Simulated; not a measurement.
**λ, α²F and ρ(T) of Al-Au-Au-Al stack of (111) layers**

Aim: how strongly do electrons couple to phonons in Al-Au-Au-Al stack of (111) layers, and what resistivity does that give?

Method: DFT LDA, scalar-relativistic, plane waves, PAW; PAW set soft_1.

## (1) Set-up

The cell holds 4 atoms: 2 Al and 2 Au. Cell: a = 2.885 Å, b = 2.885 Å, c = 18.067 Å, α = 90.0°, β = 90.0°, γ = 120.0°. Vacuum lies along c.

Structure file:

```cif
data_structure
_symmetry_space_group_name_H-M 'P 1'
_symmetry_Int_Tables_number 1
_cell_length_a 2.8850
_cell_length_b 2.8850
_cell_length_c 18.0668
_cell_angle_alpha 90.000
_cell_angle_beta 90.000
_cell_angle_gamma 120.000
_cell_volume 130.23
loop_
_atom_site_label
_atom_site_type_symbol
_atom_site_fract_x
_atom_site_fract_y
_atom_site_fract_z
_atom_site_occupancy
Al1 Al 0.00000 0.00000 0.30443 1
Au2 Au 0.33333 0.66667 0.43481 1
Au3 Au 0.66667 0.33333 0.56519 1
Al4 Al 0.00000 0.00000 0.69557 1
```

## (2) Rough relaxation

Large forces or a large pressure at the start call for a first relaxation with loose thresholds.

input.yaml reads:

```yaml
crystal:
  lattice:
    - [2.885, 0.0, 0.0]
    - [-1.4425, 2.49848, 0.0]
    - [0.0, 0.0, 18.06677]
  atoms:
    - { symbol: Al, position: [0.0, 0.0, 0.30442635] }
    - { symbol: Au, position: [0.33333333, 0.66666667, 0.43480878] }
    - { symbol: Au, position: [0.66666667, 0.33333333, 0.56519122] }
    - { symbol: Al, position: [0.0, 0.0, 0.69557365] }
  periodic: [true, true, false]
kpoints:
  mp_grid: { grid: [9, 9, 1] }
hamiltonian:
  xc: lda
  pseudopotentials: { kind: paw, paw: { folder: soft_1 }, xc_functional: pbe }
scf:
  occupations: { method: gaussian, width: 0.1 }
output:
  forces: true
  stress: true
  eigenvalues: true
relax:
  adjacent_minimum: "off"
  f_tol: 0.05
  max_steps: 80
  cell: { stress_2d_tol: 0.02 }
```

Command:

```sh
$ dft run input.yaml --threads 4 --pin off --max-ram 12288MiB --backend cpu --events-out ev --progress --plain --runs-dir out
```

Numbers of over 12 decimals in the logs are rounded to 6 here.

Output:

```text
Warning: crystal.periodic: the lattice vector that does not repeat stood 0.000° off the slab's normal, 18.067 Å along it as the deck builds it. The run solves the slab on a vector along the normal, 37.934 Å long, with every atom where it was (on the deck's vector they left 11.00 Å outside them, and the widest stretch free of ions among them is 2.36 Å). A fractional position that the run reports is one of the run's ce [...]
The last accepted step is kept in <dir> (removed where the run ends without a failure and the disk answers)
crystal.periodic: the lattice vector that does not repeat stood 0.000° off the slab's normal, 18.067 Å along it as the deck builds it. The run solves the slab on a vector along the normal, 37.934 Å long, with every atom where it was (on the deck's vector they left 11.00 Å outside them, and the widest stretch free of ions among them is 2.36 Å). A fractional position that the run reports is one of the run's cell, which [...]
Engine: dft, aarch64-unknown-linux-gnu
Pseudopotentials: kind: paw
Pseudopotential: Al, paw, valence charge 3, recommended cutoff 420 eV (normal), soft_1/Al.paw
Pseudopotential: Au, paw, valence charge 19, recommended cutoff 420 eV (normal), soft_1/Au.paw
Functional definition: SPW92
  exchange = slater_x
  correlation = pw_c
Crystal: 4 atoms, lattice volume = 273.429 Å³
Basis set: ecut = 420 eV, 5347 PW (Γ)
Bands: 27, of which v1, the nominal top of the filled ones, is band 22 counted from 1 (21 counted from 0)
Symmetry: 12 space group operations
Space group: P-3m1 (ITA 164), of the structure as read, at distance tolerance 6.5e-5 Å
k-points: 12 of 81
Non-local potential: Al, projectors of the file, l = 0: 2, l = 1: 2, l = 2: 1
Non-local potential: Au, projectors of the file, l = 0: 3, l = 1: 2, l = 2: 2, l = 3: 1
PAW form: soft (Blöchl's): semilocal exchange-correlation on the pseudo side does not see the compensation charge
PAW frozen core: Al, regenerated for the run's functional, and the local potential with it (the file was generated under x = pbe(κ = 0.804, μ = 0.219515), c = pbe(β = 0.066725))
PAW frozen core: Au, regenerated for the run's functional, and the local potential with it (the file was generated under x = pbe(κ = 0.804, μ = 0.219515), c = pbe(β = 0.066725))
PAW one-centre angular grid: Al, 110 points (default); XC on 64 Gauss nodes
PAW one-centre angular grid: Au, 590 points (default); XC on 64 Gauss nodes
Initial density: superposition of atomic densities (neutral atoms: chi_scale 0, normalization atom)
Initial wavefunctions: pseudopotential atomic-orbital guess
Functional: x = slater, c = lda
SCF iter   1: F=—  HF=-26759.828109 eV  |F-HF|=—  |Δ(HF+E_count)|=         —  Δρ=4.22e-2  dr2=1.34e1  ethr=3.10e-3  ⟨swp⟩=15.2  Hψ=2737  notcnv=0
preconditioner: auto → LDOS  [insulator: Δε(μ)=0.180 eV  Ē_g=6.690 eV  σ=0.100 eV  W_gap=0.76  n_scr=24 (ndim 8)  ℏωp=11.9 eV  f_vac=0.690  D(μ)=1.93/eV (n_scr^D=12)  ε∞_Penn≈4.2  β→1.0]
SCF iter   2: F=—  HF=-26758.877278 eV  |F-HF|=—  |Δ(HF+E_count)|=   9.51e-1  Δρ=3.04e-2  dr2=2.91e0  ethr=3.10e-3  ⟨swp⟩=4.5  Hψ=1021  notcnv=0  defer=5
SCF iter   3: F=—  HF=-26758.065780 eV  |F-HF|=—  |Δ(HF+E_count)|=   8.11e-1  Δρ=7.22e-3  dr2=6.32e-1  ethr=3.10e-3  ⟨swp⟩=3.2  Hψ=898  notcnv=0  defer=6
SCF iter   4: F=—  HF=-26758.006892 eV  |F-HF|=—  |Δ(HF+E_count)|=   5.89e-2  Δρ=3.11e-3  dr2=8.97e-2  ethr=1.44e-3  ⟨swp⟩=2.9  Hψ=580  notcnv=0  defer=6
SCF iter   5: F=—  HF=-26758.004816 eV  |F-HF|=—  |Δ(HF+E_count)|=   2.08e-3  Δρ=7.24e-4  dr2=1.09e-2  ethr=2.04e-4  ⟨swp⟩=2.8  Hψ=672  notcnv=0  defer=6
SCF iter   6: F=—  HF=-26758.003829 eV  |F-HF|=—  |Δ(HF+E_count)|=   9.87e-4  Δρ=2.44e-4  dr2=7.48e-4  ethr=2.48e-5  ⟨swp⟩=2.8  Hψ=610  notcnv=0  defer=6
SCF iter   7: F=—  HF=-26758.003910 eV  |F-HF|=—  |Δ(HF+E_count)|=   8.13e-5  Δρ=1.42e-4  dr2=7.46e-5  ethr=1.70e-6  ⟨swp⟩=2.9  Hψ=650  notcnv=0  defer=6
SCF iter   8: F=—  HF=-26758.004036 eV  |F-HF|=—  |Δ(HF+E_count)|=   1.25e-4  Δρ=5.88e-5  dr2=2.04e-5  ethr=1.70e-7  ⟨swp⟩=3.2  Hψ=692  notcnv=0  defer=6
SCF iter   9: F=—  HF=-26758.004033 eV  |F-HF|=—  |Δ(HF+E_count)|=   3.13e-6  Δρ=2.72e-5  dr2=3.04e-6  ethr=4.63e-8  ⟨swp⟩=3.1  Hψ=659  notcnv=0  defer=6
SCF iter  10: F=—  HF=-26758.004032 eV  |F-HF|=—  |Δ(HF+E_count)|=   6.11e-7  Δρ=6.55e-6  dr2=1.99e-7  ethr=6.91e-9  ⟨swp⟩=3.7  Hψ=714  notcnv=0  defer=6
SCF iter  11: F=-26758.004032 eV  HF=-26758.004032 eV  |F-HF|=3.68e-9  |Δ(HF+E_count)|=   3.56e-8  Δρ=1.54e-6  dr2=6.27e-9  ethr=2.27e-10  ⟨swp⟩=17.2  Hψ=2204  notcnv=0
SCF 1 converged in 11 iterations: F = -26758.004032 eV  dr2 = 6.27e-9
  greatest PAW one-centre occupation: 1.001 electrons in one spin orbital (limit 2), on the Au atom at site 2 (counted from 0), in its partial waves of l = 0
relax step   1: F+E_penalty+E_count = -26758.00403188 eV  Δ(F+E_penalty+E_count) = +0.000e0 eV  max|allowed force component| = 7.950e-1 eV/Å  Δτ_max = 0.0000 Å  P = -8.108 N/m  Ω = 273.429 Å³  fix = [c, alpha, beta]  reactions: c -0.000 N/m  (11 SCF iters, dr2 threshold 1.00e-7 eV, accepted)
Crystal: 4 atoms, lattice volume = 253.893 Å³
Basis set: ecut = 420 eV, 5023 PW (Γ)
Initial density: handed on by an earlier stage of this run
Initial wavefunctions: those handed on with the density
iter 1 solved again at ethr=1.64e-3 eV; its pass at ethr=3.10e-3 eV (dr2=7.22e-1 eV) is discarded
SCF iter   1: F=—  HF=-26758.215534 eV  |F-HF|=—  |Δ(HF+E_count)|=         —  Δρ=8.77e-3  dr2=7.28e-1  ethr=1.64e-3  ⟨swp⟩=1.1  Hψ=2927  notcnv=0
preconditioner: auto → LDOS  [insulator: Δε(μ)=0.120 eV  Ē_g=8.132 eV  σ=0.100 eV  W_gap=0.60  n_scr=24 (ndim 8)  ℏωp=12.3 eV  f_vac=0.709  D(μ)=2.35/eV (n_scr^D=14)  ε∞_Penn≈3.3  β→1.0]
SCF iter   2: F=—  HF=-26758.225802 eV  |F-HF|=—  |Δ(HF+E_count)|=   1.03e-2  Δρ=8.66e-3  dr2=4.99e-1  ethr=1.64e-3  ⟨swp⟩=3.7  Hψ=793  notcnv=0
SCF iter   3: F=—  HF=-26758.109652 eV  |F-HF|=—  |Δ(HF+E_count)|=   1.16e-1  Δρ=1.85e-3  dr2=1.51e-2  ethr=1.13e-3  ⟨swp⟩=2.4  Hψ=680  notcnv=0  defer=7
SCF iter   4: F=—  HF=-26758.110853 eV  |F-HF|=—  |Δ(HF+E_count)|=   1.20e-3  Δρ=1.07e-3  dr2=3.89e-3  ethr=3.43e-5  ⟨swp⟩=3.9  Hψ=881  notcnv=0  defer=7
SCF iter   5: F=—  HF=-26758.110036 eV  |F-HF|=—  |Δ(HF+E_count)|=   8.17e-4  Δρ=2.61e-4  dr2=3.95e-4  ethr=8.85e-6  ⟨swp⟩=3.4  Hψ=688  notcnv=0  defer=7
SCF iter   6: F=—  HF=-26758.110195 eV  |F-HF|=—  |Δ(HF+E_count)|=   1.59e-4  Δρ=1.20e-4  dr2=5.57e-5  ethr=8.97e-7  ⟨swp⟩=3.1  Hψ=728  notcnv=0  defer=7
SCF iter   7: F=—  HF=-26758.110183 eV  |F-HF|=—  |Δ(HF+E_count)|=   1.23e-5  Δρ=2.67e-5  dr2=2.11e-6  ethr=1.27e-7  ⟨swp⟩=3.6  Hψ=738  notcnv=0  defer=7
[...]
SCF iter   7: F=—  HF=-26758.206521 eV  |F-HF|=—  |Δ(HF+E_count)|=   5.80e-6  Δρ=1.56e-5  dr2=1.53e-6  ethr=4.70e-8  ⟨swp⟩=2.8  Hψ=569  notcnv=0  defer=5
iter 8 did not close the SCF: its close was put off until two iterations running show no level that it waits for move by more than its bar (scf_convergence_deferred on its scf_iter line)
SCF iter   8: F=-26758.206521 eV  HF=-26758.206521 eV  |F-HF|=5.78e-8  |Δ(HF+E_count)|=   5.05e-7  Δρ=3.66e-6  dr2=3.13e-8  ethr=9.09e-10  ⟨swp⟩=15.5  Hψ=2183  notcnv=0
iter 9 did not close the SCF: its close was put off until two iterations running show no level that it waits for move by more than its bar (scf_convergence_deferred on its scf_iter line)
SCF iter   9: F=-26758.206521 eV  HF=-26758.206521 eV  |F-HF|=3.35e-10  |Δ(HF+E_count)|=   6.78e-8  Δρ=9.35e-7  dr2=2.07e-9  ethr=7.12e-11  ⟨swp⟩=4.1  Hψ=1284  notcnv=0
SCF iter  10: F=-26758.206521 eV  HF=-26758.206521 eV  |F-HF|=8.37e-11  |Δ(HF+E_count)|=   1.40e-9  Δρ=2.79e-7  dr2=1.63e-10  ethr=4.71e-12  ⟨swp⟩=3.5  Hψ=1321  notcnv=0
SCF 3 converged in 10 iterations: F = -26758.206521 eV  dr2 = 1.63e-10
relax step   3: F+E_penalty+E_count = -26758.20652138 eV  Δ(F+E_penalty+E_count) = -9.634e-2 eV  max|allowed force component| = 1.647e-1 eV/Å  Δτ_max = 0.1939 Å  P = -3.143 N/m  Ω = 261.979 Å³  energy of the carried Pulay correction = +6.135e-4 eV  fix = [c, alpha, beta]  reactions: c -0.000 N/m  (10 SCF iters, dr2 threshold 4.00e-7 eV, accepted)
[...]
relax step   4: F+E_penalty+E_count = -26758.22750593 eV  Δ(F+E_penalty+E_count) = -2.098e-2 eV  max|allowed force component| = 8.042e-2 eV/Å  Δτ_max = 0.0671 Å  P = -0.365 N/m  Ω = 259.806 Å³  energy of the carried Pulay correction = +7.329e-4 eV  fix = [c, alpha, beta]  reactions: c -0.000 N/m  (8 SCF iters, dr2 threshold 4.00e-7 eV, accepted)
[...]
relax step   5: F+E_penalty+E_count = -26758.22852370 eV  Δ(F+E_penalty+E_count) = -1.018e-3 eV  max|allowed force component| = 1.981e-3 eV/Å  Δτ_max = 0.0112 Å  P = -0.081 N/m  Ω = 259.253 Å³  energy of the carried Pulay correction = +7.634e-4 eV  fix = [c, alpha, beta]  reactions: c -0.000 N/m  (6 SCF iters, dr2 threshold 4.00e-7 eV, accepted)
[...]
relax step   6: F+E_penalty+E_count = -26758.22853773 eV  Δ(F+E_penalty+E_count) = -1.403e-5 eV  max|allowed force component| = 4.765e-4 eV/Å  Δτ_max = 0.0001 Å  P = -0.011 N/m  Ω = 259.147 Å³  energy of the carried Pulay correction = +7.693e-4 eV  fix = [c, alpha, beta]  reactions: c -0.000 N/m  (5 SCF iters, dr2 threshold 5.65e-9 eV, accepted)
Initial wavefunctions: pseudopotential atomic-orbital guess (no wavefunctions were taken with the density)
iter 1 solved again at ethr=7.92e-8 eV; its pass at ethr=3.10e-3 eV (dr2=3.48e-5 eV) is discarded
SCF iter   1: F=—  HF=-26758.227743 eV  |F-HF|=—  |Δ(HF+E_count)|=         —  Δρ=4.29e-5  dr2=6.49e-7  ethr=7.92e-8  ⟨swp⟩=7.2  Hψ=4398  notcnv=0
preconditioner: auto → LDOS  [metal: Δε(μ)=0.090 eV  Ē_g=7.901 eV  σ=0.100 eV  W_gap=0.40  n_scr=24 (ndim 8)  ℏωp=12.2 eV  f_vac=0.703  D(μ)=3.56/eV (n_scr^D=18)  β→1.0]
SCF iter   2: F=—  HF=-26758.227874 eV  |F-HF|=—  |Δ(HF+E_count)|=   1.31e-4  Δρ=1.05e-5  dr2=2.44e-7  ethr=1.47e-9  ⟨swp⟩=3.6  Hψ=814  notcnv=0
SCF iter   3: F=—  HF=-26758.227874 eV  |F-HF|=—  |Δ(HF+E_count)|=   6.25e-8  Δρ=3.64e-6  dr2=3.23e-8  ethr=5.55e-10  ⟨swp⟩=3.0  Hψ=718  notcnv=0
SCF iter   4: F=—  HF=-26758.227874 eV  |F-HF|=—  |Δ(HF+E_count)|=   2.98e-9  Δρ=5.51e-7  dr2=2.71e-9  ethr=7.34e-11  ⟨swp⟩=3.8  Hψ=815  notcnv=0
SCF iter   5: F=—  HF=-26758.227874 eV  |F-HF|=—  |Δ(HF+E_count)|=  1.16e-10  Δρ=2.90e-7  dr2=6.66e-10  ethr=6.15e-12  ⟨swp⟩=3.6  Hψ=750  notcnv=0
SCF iter   6: F=—  HF=-26758.227874 eV  |F-HF|=—  |Δ(HF+E_count)|=  6.18e-11  Δρ=1.03e-7  dr2=1.29e-10  ethr=1.51e-12  ⟨swp⟩=2.8  Hψ=617  notcnv=0
SCF iter   7: F=—  HF=-26758.227874 eV  |F-HF|=—  |Δ(HF+E_count)|=  2.91e-11  Δρ=4.22e-8  dr2=1.13e-11  ethr=1.00e-12  ⟨swp⟩=1.3  Hψ=375  notcnv=0
SCF iter   8: F=—  HF=-26758.227874 eV  |F-HF|=—  |Δ(HF+E_count)|=  1.16e-10  Δρ=2.25e-8  dr2=6.84e-12  ethr=1.00e-12  ⟨swp⟩=14.2  Hψ=2406  notcnv=0
SCF iter   9: F=-26758.227874 eV  HF=-26758.227874 eV  |F-HF|=4.00e-11  |Δ(HF+E_count)|=  6.18e-11  Δρ=7.54e-9  dr2=5.62e-13  ethr=1.00e-12  ⟨swp⟩=6.1  Hψ=1616  notcnv=0
SCF 7 converged in 9 iterations: F = -26758.227874 eV  dr2 = 5.62e-13
relax step   7: F+E_penalty+E_count = -26758.22787386 eV  Δ(F+E_penalty+E_count) = +6.639e-4 eV  max|allowed force component| = 4.896e-4 eV/Å  Δτ_max = 0.0000 Å  P = -0.019 N/m  Ω = 259.147 Å³  fix = [c, alpha, beta]  reactions: c -0.000 N/m  stress off target by 1.85e-2 N/m on what of the cell is left free  SCF on the basis re-selected at this cell (its energy is not comparable with the rows above)  (9 SCF iters)
basis re-selected at this cell: Δ(F+E_penalty+E_count) = +6.639e-4 eV, ΔP = -0.007 N/m vs the last step (what re-selecting the basis moved, of the pressure what is left beyond the Pulay correction that the steps carried, after the strain that the cell walked since its last selection, with what the two solves' SCF thresholds leave and, on support functions, any second-order correction that the steps lacked; it is no m [...]
SCF converged after 9 iterations
Free energy (F): -26758.227874 eV
Harris-Foulkes:  -26758.227874 eV  (|F-HF|=4.00e-11)
Internal energy: -26758.210063 eV  (E = F + TS)
E sigma→0 (E₀):  -26758.218968 eV
Entropy (-TS):   -0.017811 eV (-4.453 meV/atom)
Fermi energy:    -4.382846 eV
--- Per-component energies (eV) ---
  E_band       = -1441.772613
  E_kinetic    = 1202.095109
  E_local      = -194597.566334  (includes V_loc(G=0)·N_el)
  E_nonlocal   = 229.929240
  E_hartree    = 96558.114015
  E_xc         = -503.770098
  E_vxc        = -582.529882  (∫ρ·V_xc dr)
  E_paw        = -19785.002818  (= ΣΔE_a)
  E_vpaw       = -809.931592  (= ΣTr[D̂ρ^β])
  E_aug_tail   = 0.002926  (compensation charges beyond the density's cutoff)
  E_ewald      = 90136.830971
  E_core_change = 1.156925  (= ΣΔE_core)
  E_smearing   = -0.017811  (= −TS)
  E_closure    = 0.000000  (closes the sum)
  Σ components = -26758.227874   (vs F -26758.227874, Δ=0.00e0)
--- Forces (eV/Å), atoms counted from 1 ---
  atom   1  Al     0.00000000    -0.00000000    -0.00048956
  atom   2  Au    -0.00000000     0.00000000     0.00022711
  atom   3  Au     0.00000000     0.00000000    -0.00022711
  atom   4  Al     0.00000000     0.00000000     0.00048956
  max |Σ_I F_I| component: 2.31e-18 eV/Å
--- 2D stress c σ (N/m, compression-positive) ---
       -0.018525      -0.000000      -0.000000
       -0.000000      -0.018525       0.000000
       -0.000000       0.000000      -0.000000
  P = ½ c Tr σ = -0.0185 N/m
--- Band table (eV; the first three rows and the last of 12) ---
  k-point 0: bands = [... 18 lower, -8.0405, -8.0405, -7.5910, -7.5910, -6.6703, -2.2406, -1.1410 (-1.1412°), 0.0409, ... 1 higher]
  k-point 1: bands = [... 18 lower, -8.1467, -8.1134, -7.6242, -7.6094, -5.7317, -2.0337, -0.7839 (-0.7842°), 0.3285, ... 1 higher]
  k-point 2: bands = [... 18 lower, -8.2401, -8.1448, -7.6672, -6.9896, -4.2940, -1.4265, 0.1506 (0.1504°), 1.1632, ... 1 higher]
  k-point 11: bands = [... 18 lower, -5.0213, -5.0213, -4.6975, -4.6975, -3.7074, -3.3233, -1.3385, -1.3385, ... 1 higher]
  ° read free of the cell's end (the report's vacuum.weakly_bound_levels)
--- Relaxed structure (6 steps of the walk, 6 accepted, 1 SCFs on fresh bases) ---
  F+E_penalty+E_count = -26758.22787386 eV   max|allowed force component| = 4.896e-4 eV/Å   (the final SCF, on the basis selected at the relaxed cell)
  cell:  # Å, volume = 259.1474 Å³
    - [2.808643, 0.0, 0]
    - [-1.404321, 2.432356, 0]
    - [0, 0, 37.933537]
  atoms:
    - { symbol: Al, position: [2.874345244565099e-18, 0, 0.146696] }
    - { symbol: Au, position: [0.333333, 0.666667, 0.204691] }
    - { symbol: Au, position: [0.666667, 0.333333, 0.271584] }
    - { symbol: Al, position: [-2.8743452445651005e-18, 0, 0.329579] }
```

The job ended after 20 s (4 threads of Arm Neoverse V1, shared host; peak memory 0.55 GiB).

Step by step:

| step | energy less that of the first step (eV) | largest force component (eV/Å) | volume (Å³) |
| --- | --- | --- | --- |
| 1 | 0.0000 | 0.7950 | 273.43 |
| 2 | -0.1062 | 0.7402 | 253.89 |
| 3 | -0.2025 | 0.1647 | 261.98 |
| 4 | -0.2235 | 0.0804 | 259.81 |
| 5 | -0.2245 | 0.0020 | 259.25 |
| 6 | -0.2245 | 0.0005 | 259.15 |
| 7* | -0.2238 | 0.0005 | 259.15 |

Relaxation steps marked * repeat the geometry before them on a plane-wave basis chosen anew for their cell, so energy and pressure can jump there.

Forces are held to the 12 operations that the run works with; a distortion that breaks them can't arise in this run.

| cell as run | before | after | change |
| --- | --- | --- | --- |
| a (Å) | 2.885 | 2.809 | -2.6 % |
| b (Å) | 2.885 | 2.809 | -2.6 % |

The atoms that moved most (Å, along periodic axes as changes of fractional coordinates times the final cell, across vacuum about the mean position):

| atom | dx | dy | dz | length |
| --- | --- | --- | --- | --- |
| Au3 | 0.000 | 0.000 | 0.091 | 0.091 |
| Au2 | 0.000 | 0.000 | -0.091 | 0.091 |
| Al4 | 0.000 | 0.000 | -0.065 | 0.065 |
| Al1 | 0.000 | 0.000 | 0.065 | 0.065 |

Final coordinates:

```xyz
4
Lattice="2.8086 0.0000 0.0000 -1.4043 2.4324 0.0000 0.0000 0.0000 37.9335" Properties=species:S:1:pos:R:3
Al    0.0000    0.0000    5.5647
Au    0.0000    1.6216    7.7646
Au    1.4043    0.8108   10.3021
Al    0.0000    0.0000   12.5021
```

This step gave:

```yaml
metallic_on_mesh: yes
gap_on_the_k_mesh: 0 eV
```

The relaxation ends with a largest force component of 4.9e-4 eV/Å.

## (3) Relaxing cell and atoms

Lattice constant and positions set the bands and the force constants, so the cell is relaxed first.

input.yaml, the sections that differ from step 2:

```yaml
crystal:
  lattice:
    - [2.8086426066, 0.0, 0.0]
    - [-1.4043213033, 2.4323558475, 0.0]
    - [0.0, 0.0, 37.9335366104]
  atoms:
    - { symbol: Al, position: [0.0, 0.0, 0.1466956824] }
    - { symbol: Au, position: [0.3333333333, 0.6666666667, 0.2046905781] }
    - { symbol: Au, position: [0.6666666667, 0.3333333333, 0.2715837589] }
    - { symbol: Al, position: [0.0, 0.0, 0.3295786546] }
  periodic: [true, true, false]
kpoints:
  mp_grid: { grid: [12, 12, 1] }
relax:
  adjacent_minimum: "off"
  f_tol: 0.005
  max_steps: 80
  cell: { stress_2d_tol: 0.02 }
# hamiltonian, scf, output: as in step 2
```

Output:

```text
[the first part of the log is left out]
  E_ewald      = 89927.279951
  E_core_change = 1.156925  (= ΣΔE_core)
  E_smearing   = -0.009954  (= −TS)
  E_closure    = 0.000000  (closes the sum)
  Σ components = -26758.298404   (vs F -26758.298404, Δ=0.00e0)
--- Forces (eV/Å), atoms counted from 1 ---
  atom   1  Al    -0.00000000     0.00000000    -0.00005537
  atom   2  Au     0.00000000    -0.00000000     0.00016451
  atom   3  Au    -0.00000000     0.00000000    -0.00016451
  atom   4  Al     0.00000000    -0.00000000     0.00005537
[...]
P = ½ c Tr σ = 0.0052 N/m
--- Band table (eV; the first three rows and the last of 19) ---
[...]
° read free of the cell's end (the report's vacuum.weakly_bound_levels)
--- Relaxed structure (5 steps of the walk, 4 accepted, 1 SCFs on fresh bases) ---
[...]
cell:  # Å, volume = 260.2865 Å³
    - [2.814808, 0.0, 0]
    - [-1.407404, 2.437696, 0]
    - [0, 0, 37.9335366104]
  atoms:
    - { symbol: Al, position: [0, 0, 0.147342] }
    - { symbol: Au, position: [0.333333, 0.666667, 0.205033] }
    - { symbol: Au, position: [0.666667, 0.333333, 0.271241] }
    - { symbol: Al, position: [0, 0, 0.328933] }
```

The job ended after 19 s (4 threads; peak memory 0.56 GiB).

The steps of the relaxation:

| step | energy less that of the first step (eV) | largest force component (eV/Å) | volume (Å³) |
| --- | --- | --- | --- |
| 1 | 0.0000 | 0.0311 | 259.15 |
| 2 | 0.0020 | 0.1343 | 259.58 |
| 3 | -0.0010 | 0.0093 | 259.77 |
| 4 | -0.0011 | 0.0061 | 260.15 |
| 5 | -0.0011 | 0.0002 | 260.29 |
| 6 | -0.0012 | 0.0002 | 260.29 |

The log counts 1 steps on a newly chosen plane-wave basis, not all of them marked here; energy and pressure can jump at such steps. Relaxation step 2 was tried and not accepted.

| cell as run | before | after | change |
| --- | --- | --- | --- |
| a (Å) | 2.809 | 2.815 | +0.2 % |
| b (Å) | 2.809 | 2.815 | +0.2 % |

The atoms that moved most (Å, along periodic axes as changes of fractional coordinates times the final cell, across vacuum about the mean position):

| atom | dx | dy | dz | length |
| --- | --- | --- | --- | --- |
| Al4 | 0.000 | 0.000 | -0.025 | 0.025 |
| Al1 | 0.000 | 0.000 | 0.025 | 0.025 |
| Au2 | 0.000 | 0.000 | 0.013 | 0.013 |
| Au3 | 0.000 | 0.000 | -0.013 | 0.013 |

The relaxed structure:

```xyz
4
Lattice="2.8148 0.0000 0.0000 -1.4074 2.4377 0.0000 0.0000 0.0000 37.9335" Properties=species:S:1:pos:R:3
Al    0.0000    0.0000    5.5892
Au    0.0000    1.6251    7.7776
Au    1.4074    0.8126   10.2891
Al    0.0000    0.0000   12.4776
```

The relaxation ends with a largest force component of 1.6e-4 eV/Å.

(Continued in part 2 of 5.)

[Logs are printed without paths, hosts, clocks, repeated set-up lines and the standing remarks that a program may print on its own settings, such as how far it seeks lower states.]

[Hosts, paths, dates, database ids (printed as entryN), source tags and the programs' standing remarks are cut or masked in the printed files.]
